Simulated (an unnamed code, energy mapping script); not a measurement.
# EuO in the rock-salt structure: exchange couplings from total energies (isotropic strain to volume × 0.97), part 2 of 2

Aim: the exchange couplings of EuO in the rock-salt structure from the energies of a few collinear orders, and the ordering temperature that they give.

PBEsol with U = 7.8 eV on Eu f; plane waves, collinear spin, no spin–orbit coupling.

So far. Step 3 (Order 2: compensated +−, cell A of 4 atoms): The run ends antiferromagnetic, 19.45 meV a magnetic atom above the parallel order of its cell. Step 4 (Parallel start in cell B (4 atoms)): The run ends ferromagnetic. For each magnetic atom its energy differs from the parallel run of the first cell by -0.31 meV, an error that one common reference would have brought in.

## 5. Run 4 (compensated +−; cell B, 4 atoms)

This order reverses 6 of the 12 neighbours at 3.63 Å and 6 of the 6 neighbours at 5.13 Å, counted for an average magnetic atom.

Contents of input.yaml:

```yaml
crystal:
  lattice:
    - [0.0, -2.5663707318, -2.5663707318]
    - [-2.5663707318, 0.0, -2.5663707318]
    - [2.5663707318, 2.5663707318, -5.1327414636]
  atoms:
    - { symbol: Eu, position: [0.5, 0.5, 0.5], spin: 7.0 }
    - { symbol: Eu, position: [0.0, 0.0, 0.0], spin: -7.0 }
    - { symbol: O, position: [0.75, 0.75, 0.75] }
    - { symbol: O, position: [0.25, 0.25, 0.25] }
magnetization:
  spin_polarized: true
kpoints:
  mp_grid: { grid: [8, 8, 8] }
hamiltonian:
  xc: pbesol
  hubbard: { sites: [{ species: Eu, l: f, u_eff: 7.8 }] }
scf:
  occupations: { method: fermi_dirac, width: 0.04 }
output:
  eigenvalues: true
```

Started as:

```bash
dft run input.yaml --threads 1 --pin off --max-ram 3072MiB --backend cpu --events-out ev --progress --plain --runs-dir out
```

Numbers of over 12 decimals in the logs are rounded to 6 here.

The log of the run:

```text
[...]
Crystal: 4 atoms, lattice volume = 67.611 Å³
Basis set: ecut = 420 eV, 1297 PW (Γ)
Bands: 39, of which v1, the nominal top of the filled ones, is band 23 counted from 1 (22 counted from 0)
Symmetry: 12 space group operations
[...]
k-points: 65 of 512
[...]
k-point 1 ↑: bands = [... 19 lower, 11.1264, 11.6650, 11.7270, 11.7270, 14.3407, 16.0486, 16.2926, 16.2926, ... 12 higher]
  k-point 2 ↑: bands = [... 19 lower, 11.1264, 11.5533, 11.6434, 11.6434, 14.8956, 15.9470, 16.5153, 16.5153, ... 12 higher]
  k-point 64 ↓: bands = [... 19 lower, 11.0648, 11.0733, 11.0911, 11.2071, 14.9082, 16.5446, 16.9686, 18.3472, ... 12 higher]
Occupation matrices written to <dir>
[key lines of the parts left out:]
SCF converged after 13 iterations (8 of them in the search for the orbital order of the open f shells)
Magnetization: 0.0000 μB (23.0000 up, 23.0000 down)
Free energy (F): -18455.824196 eV
Fermi energy:    12.496719 eV
```

The job ended after 87 s (1 thread of Arm Neoverse V2, shared host; peak memory 0.6 GiB).

The run ends antiferromagnetic, 17.39 meV a magnetic atom above the parallel order of its cell.

## 6. Run 5 (parallel; cell C, 6 atoms)

A new cell needs its own zero of energy.

input.yaml, the sections that differ from step 5:

```yaml
crystal:
  lattice:
    - [0.0, 2.5663707318, 2.5663707318]
    - [0.0, 2.5663707318, -2.5663707318]
    - [-7.6991121953, -2.5663707318, 0.0]
  atoms:
    - { symbol: Eu, position: [0.0, 0.0, 0.0], spin: 7.0 }
    - { symbol: Eu, position: [0.333333333, 0.333333333, 0.666666667], spin: 7.0 }
    - { symbol: Eu, position: [0.666666667, 0.666666667, 0.333333333], spin: 7.0 }
    - { symbol: O, position: [0.833333333, 0.833333333, 0.666666667] }
    - { symbol: O, position: [0.166666667, 0.166666667, 0.333333333] }
    - { symbol: O, position: [0.5, 0.5, 0.0] }
kpoints:
  mp_grid: { grid: [7, 7, 7] }
# magnetization, hamiltonian, scf, output: as in step 5
```

The log of the run:

```text
Eu: projections on atomic orbitals take those of the free atom [Kr 4d10] 4f7 5s2 5p6 5d0 6s2, of charge +0.00 (hamiltonian.pseudopotentials.projection_atoms); the dataset's partial waves leave at most 1.0e-3 of an orbital's norm unspanned inside its sphere
O: projections on atomic orbitals take those of the free atom [He] 2s2 2p4, of charge +0.00 (hamiltonian.pseudopotentials.projection_atoms); the dataset's partial waves leave at most 1.9e-8 of an orbital's norm unspanned inside its sphere
Engine: dft, aarch64-unknown-linux-gnu
Pseudopotentials: kind: paw
[...]
SCF iter  17: F=—  HF=-27679.144292 eV  |F-HF|=—  |Δ(HF+E_count)|=   2.93e-1  Δρ=5.69e-3 (↑5.69e-3 ↓4.18e-4)  dr2=2.71e-2  dr2_m=7.35e-3  M=19.630 μB ∫|m|=20.008 μB  β_m=0.73  ethr=2.63e-8  ⟨swp⟩=5.5  Hψ=21515  notcnv=0  recentre
SCF iter  18: F=—  HF=-27678.994094 eV  |F-HF|=—  |Δ(HF+E_count)|=   1.50e-1  Δρ=1.93e-3 (↑1.93e-3 ↓1.34e-4)  dr2=3.13e-3  dr2_m=8.43e-4  M=19.570 μB ∫|m|=19.937 μB  β_m=0.68  ethr=2.63e-8  ⟨swp⟩=4.6  Hψ=18039  notcnv=0
SCF iter  19: F=—  HF=-27678.948601 eV  |F-HF|=—  |Δ(HF+E_count)|=   4.55e-2  Δρ=8.47e-4 (↑8.47e-4 ↓6.34e-5)  dr2=5.82e-4  dr2_m=1.69e-4  M=19.553 μB ∫|m|=19.918 μB  β_m=0.84  ethr=2.63e-8  ⟨swp⟩=3.9  Hψ=14131  notcnv=0
```

The job ended after 7.8 min (1 thread; peak memory 0.66 GiB).

The run was stopped unfinished when the time set aside for it ran out, so what it printed is not taken as a result.

## 7. The fit

Each energy difference is a sum of couplings weighted by the pairs that the order reverses. A few near shells are fitted to the differences by least squares. Energies are those extrapolated to zero occupation width, not the free energies F.

The orders that converged (zero: parallel moments in the same cell):

```csv
order,atoms,energy (meV a magnetic atom),moments (μB),moments kept as typed,"opposed neighbours at 3.63, 5.13 Å"
parallel in cell A,4,0.00,6.76,yes,"0, 0"
compensated +− in cell A,4,19.45,6.75,yes,"8, 0"
parallel in cell B,4,0.00,6.76,yes,"0, 0"
compensated +− in cell B,4,17.39,6.75,yes,"6, 6"
```

Couplings from the energies, with E = −Σ J e·e over ordered pairs:

```
 pair  distance (Å)  neighbours  J (meV)
Eu–Eu          3.63          12     1.22
Eu–Eu          5.13           6    0.234
```

These orders cannot tell some unfitted shells from fitted ones: the value at 3.63 Å holds J(3.63) + 2 J(6.29) + 2 J(8.12); other unfitted shells add to the values wholly or in part. No temperature is drawn.

Limits of this fit: 1 of the orders did not finish or lost their signs.

## 8. Beside the first set of runs

The first set of orders, under PBEsol+U (7.8 eV), isotropic strain to volume × 1, took 31 min of CPU time summed over its finished orders (seed run apart), these 12 min.

| quantity | this set | first set |
| --- | --- | --- |
| J at 3.63 Å (3.67 Å in the first set), meV | 1.22 | 1.10 |
| J at 5.13 Å (5.18 Å in the first set), meV | 0.234 | 0.183 |

The coupling that led in the first set goes from 1.10 to 1.22 meV.

## 9. Outcome

```json
{"lowest order tried": "parallel", "largest fitted value (a combination of shells), Eu–Eu at 3.63 Å": "1.22 meV"}
```

**Reading.** Of the orders tried, EuO in the rock-salt structure (isotropic strain to volume × 0.97) prefers parallel moments under PBEsol+U (7.8 eV). Orders that were not tried, spirals among them, may lie lower. The largest fitted value is 1.2 meV, at 3.63 Å. It is a combination of shells that these orders cannot split, so neither its size nor its sign can be laid on that pair alone. The orders also reverse pairs at 6.29 Å, which are not fitted, so the fitted values hold their part too. No fitted order reverses the pairs at 7.26 Å, so their coupling is unknown and is set to zero in the model. 2 energy differences fix 2 couplings with none to spare, so the fit tests nothing. In the fitted orders moments change by up to 0.18 % against the parallel run of the same cell, so their size stays put. With a near shell that the orders cannot separate, no temperature is given. The cell was built from a prototype and relaxed before the change was imposed without further relaxation; a distortion that needs a larger cell, or another structure that the compound may prefer, is not captured.

[Logs and program files are shortened in this print: banners, set-up blocks, solver, clock and traceback lines can be left out without a mark of their own.]

[Logs are printed without paths, hosts, clocks, repeated set-up lines and the standing remarks that a program may print on its own settings, such as how far it seeks lower states.]

[Hosts, paths, dates, database ids (printed as entryN), source tags and the programs' standing remarks are cut or masked in the printed files.]

[Where a cell is said to come from a database of computed structures, the database is the Materials Project.]
